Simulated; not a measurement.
# Metal on semiconductor: SiC/MoS2/Zr, part 3 of 5

Is SiC/MoS2/Zr a contact for electrons or for holes? The semiconductor is SiC zinc blende(111), undoped, with its far face capped by hydrogen, and the metal is Zr hcp(0001), with MoS2 3R layers between them (two layers in the relaxed core). After relaxation the nearest pair at the metal is Zr–S at 2.61 Å, along the normal. The common net has a side of 3.097 Å, which strains the semiconductor by +0.0 %, the layer between by -2.3 % and the metal by -4.1 %, against typed lattice constants near PBE's. The first steps treat the bulk crystals alone.

PBE+D3(BJ) DFT, plane waves, PAW files (the session's first sound run).

So far. Step 4 (Relaxation): The largest force component on a free atom ends at 0.021 eV/Å. At one or more of this run's solves the program warned of density in the dipole ramp over its bound, where dipole, forces and levels can be off.

## (5) The contact's transmission, atomic planes in the barrier 3, gap between the electrodes 8.11 Å

This step: PBE DFT, plane waves, PAW files; ballistic transmission by layer matching between semi-infinite leads.

System of this step: SiC/MoS2/Zr. The cell holds 36 atoms: 10 C, 10 Si, 2 S, 1 Mo, 12 Zr and 1 H. Its edges and angles: a = 3.097 Å, b = 3.097 Å, c = 89.234 Å, α = 90.0°, β = 90.0°, γ = 120.0°. Regions: left electrode, 20 atoms (10 C and 10 Si); barrier, 3 atoms (2 S and 1 Mo); right electrode, 12 atoms (12 Zr). Vacuum lies along c.

The semiconductor is one lead and the metal the other. The lead's open channels mark its band edges against the Fermi level.

File input.yaml:

```yaml
crystal:
  lattice:
    - [3.097, 0.0, 0.0]
    - [-1.5485, 2.6820806755, 0.0]
    - [0.0, 0.0, 89.2338591545]
  atoms:
    - { symbol: C, position: [0.66666667, 0.33333333, 0.1692182782] }
    - { symbol: Si, position: [0.0, 0.0, 0.1761957689] }
    - { symbol: C, position: [0.0, 0.0, 0.1973169875] }
    - { symbol: Si, position: [0.33333333, 0.66666667, 0.2042944782] }
    - { symbol: C, position: [0.33333333, 0.66666667, 0.2254156967] }
    - { symbol: Si, position: [0.66666667, 0.33333333, 0.2323931875] }
    - { symbol: C, position: [0.66666667, 0.33333333, 0.253514406] }
    - { symbol: Si, position: [0.0, 0.0, 0.2604918968] }
    - { symbol: C, position: [0.0, 0.0, 0.2816131153] }
    - { symbol: Si, position: [0.33333333, 0.66666667, 0.2885906061] }
    - { symbol: C, position: [0.33333333, 0.66666667, 0.3097118246] }
    - { symbol: Si, position: [0.66666667, 0.33333333, 0.3166893154] }
    - { symbol: C, position: [0.66666667, 0.33333333, 0.3378105339] }
    - { symbol: Si, position: [0.0, 0.0, 0.3447880247] }
    - { symbol: C, position: [0.0, 0.0, 0.3659092432] }
    - { symbol: Si, position: [0.33333333, 0.66666667, 0.372886734] }
    - { symbol: C, position: [0.33333333, 0.66666667, 0.3940079525] }
    - { symbol: Si, position: [0.66666667, 0.33333333, 0.4009854433] }
    - { symbol: C, position: [0.66666667, 0.33333333, 0.4223860336] }
    - { symbol: Si, position: [0.0, 0.0, 0.4288068343] }
    - { symbol: S, position: [0.0, 0.0, 0.453719718] }
    - { symbol: Mo, position: [0.66666667, 0.33333333, 0.4722803577] }
    - { symbol: S, position: [0.0, 0.0, 0.4904330718] }
    - { symbol: Zr, position: [0.0, 0.0, 0.5196715482] }
    - { symbol: Zr, position: [0.66666667, 0.33333333, 0.5488178723] }
    - { symbol: Zr, position: [0.0, 0.0, 0.5785072817] }
    - { symbol: Zr, position: [0.66666667, 0.33333333, 0.6079074594] }
    - { symbol: Zr, position: [0.0, 0.0, 0.6373076372] }
    - { symbol: Zr, position: [0.66666667, 0.33333333, 0.6667078149] }
    - { symbol: Zr, position: [0.0, 0.0, 0.6961079926] }
    - { symbol: Zr, position: [0.66666667, 0.33333333, 0.7255081703] }
    - { symbol: Zr, position: [0.0, 0.0, 0.754908348] }
    - { symbol: Zr, position: [0.66666667, 0.33333333, 0.7843085257] }
    - { symbol: Zr, position: [0.0, 0.0, 0.8137087035] }
    - { symbol: Zr, position: [0.66666667, 0.33333333, 0.8431088812] }
    - { symbol: H, position: [0.66666667, 0.33333333, 0.1568911188] }
kpoints:
  mp_grid: { grid: [12, 12, 1] }
scf:
  occupations: { method: fermi_dirac, width: 0.1 }
  max_iter: 150
hamiltonian:
  xc: pbe
efield:
  axis: 3
  dipole_correction: true
output:
  transmission:
    kmesh: [18, 18]
    e_range: [-2.5, 2.5]
    de: 0.05
    leads: [[8, 10], [29, 31]]
  dos: { projected: true, e_range: [-6, 5], de: 0.05 }
  write_potential: true
  write_density: true
  volumetric_format: npy
  elf: true
```

Run with:

```console
$ dft run input.yaml --threads 4 --pin off --max-ram 12288MiB --backend cpu --events-out ev --progress --plain --runs-dir out
```

Numbers of over 12 decimals in the logs are rounded to 6 here.

Log:

```text
[...]
Crystal: 36 atoms, lattice volume = 741.212 Å³
Basis set: ecut = 420 eV, 14411 PW (Γ)
Bands: 162, of which v1, the nominal top of the filled ones, is band 126 counted from 1 (125 counted from 0)
Symmetry: 6 space group operations
[...]
k-points: 19 of 144 (time reversal used)
[...]
SCF iter   1: F=—  HF=-65854.742403 eV  |F-HF|=—  |Δ(HF+E_count)|=         —  Δρ=1.14e-2  dr2=3.16e2  ethr=1.77e-3  p=-0.073 e·Å  D=-1.78e-2 V/Å  ΔV_dip=1.59 eV  dr2_dipole=9.79e1  V_vac-E_F(+/−)=4.55/2.96 eV  ⟨swp⟩=11.5  Hψ=16615  notcnv=0  defer=21
[...]
SCF iter  20: F=-65853.860871 eV  HF=-65853.860871 eV  |F-HF|=3.96e-8  |Δ(HF+E_count)|=   1.70e-9  Δρ=7.52e-7  dr2=3.73e-8  ethr=3.98e-11  p=-0.064 e·Å  D=-1.56e-2 V/Å  ΔV_dip=1.39 eV  dr2_dipole=9.36e-9  V_vac-E_F(+/−)=4.29/2.90 eV  ⟨swp⟩=23.8  Hψ=9537  notcnv=0
the search or the solves at the SCF's close seem to have found levels that the self-consistency loop had missed (the run counts 1). By its estimate they hold under 1e-12 electrons; where the run keeps them, the occupations were computed again with them
SCF 1 converged in 20 iterations: F = -65853.860871 eV  dr2 = 3.73e-8
[...]
transmission: 267 of 2664 steps passed
transmission: 533 of 2664 steps passed
[...]
transmission: 2664 of 2664 steps passed
WARN: The output density's exchange-correlation potential varies sharply where the density is thin. Do not read a vacuum level from v_tot or v_xc, or from such a field of the output density. On a cell that repeats whose density bears no net charge and no dipole along the vacuum's axis use v_es (v_loc + v_h of the components); under efield.dipole_correction with no amplitude use v_es + v_field, which holds any externa [...]
SCF converged after 20 iterations
Free energy (F): -65853.860871 eV
[...]
Internal energy: -65853.288515 eV  (E = F + TS)
E sigma→0 (E₀):  -65853.574693 eV
Entropy (-TS):   -0.572356 eV (-15.899 meV/atom)
Fermi energy:    8.249673 eV
Dipole field:    D = -0.015509 V/Å  (p = -0.063527 e·Å, saw-weighted, corrected)
Work function:   Φ+ = 4.2842 eV   Φ− = 2.9003 eV
[...]
--- Band table (eV; the first three rows and the last of 19) ---
  k-point 0: bands = [... 122 lower, 8.7658, 8.9789, 8.9793, 8.9793, 9.1746, 9.2015, 9.2015, 9.2047, ... 32 higher]
  k-point 1: bands = [... 122 lower, 8.6150, 8.6586, 8.7304, 8.8177, 8.9575, 8.9692, 8.9728, 9.0249, ... 32 higher]
  k-point 2: bands = [... 122 lower, 8.2001, 8.2419, 8.2965, 8.3843, 8.4583, 8.5382, 8.6702, 8.7286, ... 32 higher]
  k-point 18: bands = [... 122 lower, 7.5970, 7.6189, 7.7987, 8.3533, 8.3630, 8.3690, 8.3709, 8.3884, ... 32 higher]
--- Transmission ---
  basis      : 73 plane waves across, 72 finite elements along
  points     : 37, standing for a mesh of 18 x 18
  energies   : 101 from -2.500000 to 2.500000 eV about the Fermi level, 0.050000 eV apart; the leads are filled to 0.000000 eV, and channels, transmission and decay are at 0.000000 eV
  crystal 0  : C1Si1, at the sites [8, 10], period 2.5074 Å, over 22.57 Å; its Hamiltonian steps by up to 44.5 meV: too much for a lead, lay more layers or, if its atoms are ordered, name the step of that order
    offset         : up to 0.0000 Å between an atom of the period and one for which it stands
    channels       : 0.000000e0 a spin
    conductance    : none, the energies end too early or step too widely for 300 K: set another output.transmission.e_range or a lower de, or, where they end at an eighth of basis.ecutwfc, a higher one
    slowest decay  : 0.0261 /Å at (0.5000, 0.0000)
  crystal 1  : Zr2, at the sites [29, 31], period 5.2470 Å, over 26.23 Å; its Hamiltonian steps by up to 22.3 meV
[...]
channels       : 8.302469e-1 a spin
[...]
slowest decay  : 0.0308 /Å at (0.1111, 0.1111)
  junction   : crystal 0 to crystal 1, 26.38 to 60.11 Å
    transmission   : 0.000000e0 a spin
[...]
```

It took 3.4 min on 4 threads of Intel Xeon Platinum 8559C (Emerald Rapids), shared host; peak memory 4.2 GiB.

In the SCF lines HF is the Harris–Foulkes energy and dr2 the Hartree energy of the density residual, in eV; the loop may stop once dr2 is under the threshold and the program's other checks hold. Hψ counts applications of the Hamiltonian.

Numbers from this step:

```
free energy                                         : -65853.8609 eV
Fermi energy                                        : 8.250 eV
level to which the leads are filled                 : 0 eV from the Fermi level
transmission at the Fermi level (a spin, zone mean) : 0
channels of the lower lead                          : 0
channels of the upper lead                          : 0.8302
potential step in the lower lead                    : 44.5 meV
potential step in the upper lead                    : 22.3 meV
work function, upper face                           : 4.284 eV
work function, lower face                           : 2.900 eV
dipole moment                                       : -0.06353 e·Å
dipole field                                        : -0.01551 V/Å
```

One spin. The transmission, zone mean by energy, zero at the Fermi level:

energy (eV), transmission, zone mean and a bar:
```
    -2.50      0.083 #######
    -2.35      0.007 #
    -2.25      0.001 
    -2.10      0.000 
    -1.95      0.000 
    -1.80      0.000 
    -1.70      0.000 
    -1.55      0.000 
    -1.40      0.000 
    -1.30      0.000 
    -1.15      0.000 
    -1.00      0.000 
    -0.90      0.000 
    -0.75      0.000 
    -0.60      0.000 
    -0.45      0.000 
    -0.35      0.000 
    -0.20      0.000 
    -0.05      0.000 
     0.00      0.000 
     0.05      0.001 
     0.20      0.001 
     0.35      0.000 
     0.45      0.000 
     0.60      0.007 #
     0.75      0.033 ###
     0.90      0.079 #######
     0.95      0.109 ##########
     1.00      0.067 ######
     1.15      0.090 ########
     1.30      0.124 ###########
     1.40      0.134 ############
     1.45      0.141 ############
     1.55      0.117 ##########
     1.70      0.111 ##########
     1.80      0.135 ############
     1.95      0.206 ##################
     2.10      0.307 ###########################
     2.15      0.341 ##############################
     2.25      0.270 ########################
     2.35      0.209 ##################
     2.50      0.152 #############
```

One spin. The open channels, zone mean by energy, zero at the Fermi level:

| energy (eV) | lower lead | upper lead |
| --- | --- | --- |
| -2.400 | 1.13 | 0.704 |
| -2.200 | 0.769 | 0.861 |
| -2.000 | 0.620 | 0.775 |
| -1.800 | 0.435 | 0.608 |
| -1.600 | 0.269 | 0.608 |
| -1.400 | 0.0648 | 0.806 |
| -1.200 | 0 | 0.935 |
| -1.000 | 0 | 1.15 |
| -0.800 | 0 | 1.27 |
| -0.600 | 0 | 1.36 |
| -0.400 | 0 | 0.843 |
| -0.200 | 0 | 0.664 |
| 0.000 | 0 | 0.830 |
| 0.200 | 0.0278 | 1.26 |
| 0.400 | 0.0648 | 1.25 |
| 0.600 | 0.120 | 1.27 |
| 0.800 | 0.176 | 1.14 |
| 1.000 | 0.213 | 1.10 |
| 1.200 | 0.306 | 0.858 |
| 1.400 | 0.343 | 1.02 |
| 1.600 | 0.398 | 1.15 |
| 1.800 | 0.491 | 1.24 |
| 2.000 | 0.528 | 1.16 |
| 2.200 | 0.602 | 1.05 |
| 2.400 | 0.676 | 1.13 |

Projected DOS an atom over height of the atomic layer and energy from the Fermi level. Layers: H C Si C Si C Si C Si C Si C Si C Si C Si C Si C Si S Mo S Zr Zr Zr Zr Zr Zr Zr Zr Zr Zr Zr Zr; projections on atoms miss part of the total, and the computed bands can run out at the top of the range; a column is the mean of 3 neighbouring layers, the last of those left over.

Ten even steps from '_' (0.00 states/eV) to '@' (1.63 states/eV), each cell a mean:
```
____..__..__..::======++
____________..==******##
____________..++%%%%%%##
______________++%%%%%%##
____________..**@@@@@@@@
______________==@@@@@@@@
____________..--**++++%%
______________..##****##
______________..%%%%%%@@
________________######%%
______..________++++++++
......::..____..%%######
..--::::....__==########
::--::--::::__==++****++
::--::--::--..==--====--
..--::--::==..==........
::--::--::--::--........
..----------::==________
..--::--::--::==________
..::::::::----==________
..::::::::::::==________
::....::..::::--________
```
Columns: height of the atomic layer (Å) from 14.9 to 72.6 (not evenly spaced); rows upwards: energy from the Fermi level (eV) from -6 to 2.45.

Electrostatic potential energy in the ca plane at fractional y = 0.333, with atoms of C and Si and Mo and Zr and H within 0.2 Å of it. With pseudopotentials it is smooth inside the atoms' cores, unlike the true potential.

Ten even steps from '0' (-61 eV) to '9' (10 eV), each cell a mean:
```
99999876789888899999998644789999999889999754
99999621368514899999996100389999999999998410
99998510167301799999985000279999999999997300
99999732378634899999996200489999999999998510
99999876789988999999998655799999999889999865
88999999999998889998899988998899998778999988
78999999999988789998889999998889998767899999
88999999999998889998899888998899998778999988
```
Columns run along c (16.0 Å, from fractional 0.37 to 0.55 of the cell; values clipped at the 3rd and 97th percentile), rows up along a (3.1 Å). Atoms in or near the plane, at fractional coordinates: Si at (0.40, 0.67), C at (0.42, 0.67), Mo at (0.47, 0.67), Zr at (0.55, 0.67).

ELF in the ca plane at fractional y = 0.333, with atoms of C and Si and Mo and Zr and H within 0.2 Å of it. It is the smooth field of the valence electrons, not physical close to the nuclei.

Ten even steps from '0' (0.00 × 1e-1) to '9' (9.95 × 1e-1), each cell a mean:
```
00000000000000136776688731134532125774356788
00000000000000379998646730001110013321488547
00000000000001489999503630000000012122598315
00000000000000379998657730001110024432488657
00000000000000025665688731135542135775346788
00000000000000000012466533468873245775212466
00000000000000000000234324578974345665201233
00000000000000000112467533467863245775213567
```
Columns run along c (16.0 Å, from fractional 0.08 to 0.26 of the cell), rows up along a (3.1 Å). Atoms in or near the plane, at fractional coordinates: C at (0.17, 0.67), Si at (0.23, 0.67), C at (0.25, 0.67), H at (0.16, 0.67).

Valence density in the ca plane at fractional y = 0.333, with atoms of C and Si and Mo and Zr and H within 0.2 Å of it. It is the smooth field of the valence electrons, not physical close to the nuclei.

Ten steps, logarithmic in the rise over the least value, from '0' (0.1 e/Å³) to '9' (6.5 e/Å³), each cell a mean:
```
45554211233346775433211123332224676422233322
56764200112369997422100112222246888632222222
67765200012479998421000012222247888742222222
56664200122368997432100112222236888632222222
34554211233346764433211123332224666422233322
23343222344433333444321134542222333222245432
12333223445433333444421235543222222222345542
23443222344433443444321134542222333222245432
```
Columns run along c (16.0 Å, from fractional 0.42 to 0.59 of the cell), rows up along a (3.1 Å). Atoms in or near the plane, at fractional coordinates: C at (0.42, 0.67), Mo at (0.47, 0.67), Zr at (0.55, 0.67).

The semiconductor's channels close between -1.35 and +0.05 eV. In the worse lead the potential repeats within 44 meV, which the program flags as too much for a lead, so a field runs through the lead, as a polar stacking gives, or the lead is short.

(Continued in part 4 of 5.)

[Logs are printed without paths, hosts, clocks, repeated set-up lines and the standing remarks that a program may print on its own settings, such as how far it seeks lower states.]

[Hosts, paths, dates, database ids (printed as entryN), source tags and the programs' standing remarks are cut or masked in the printed files.]
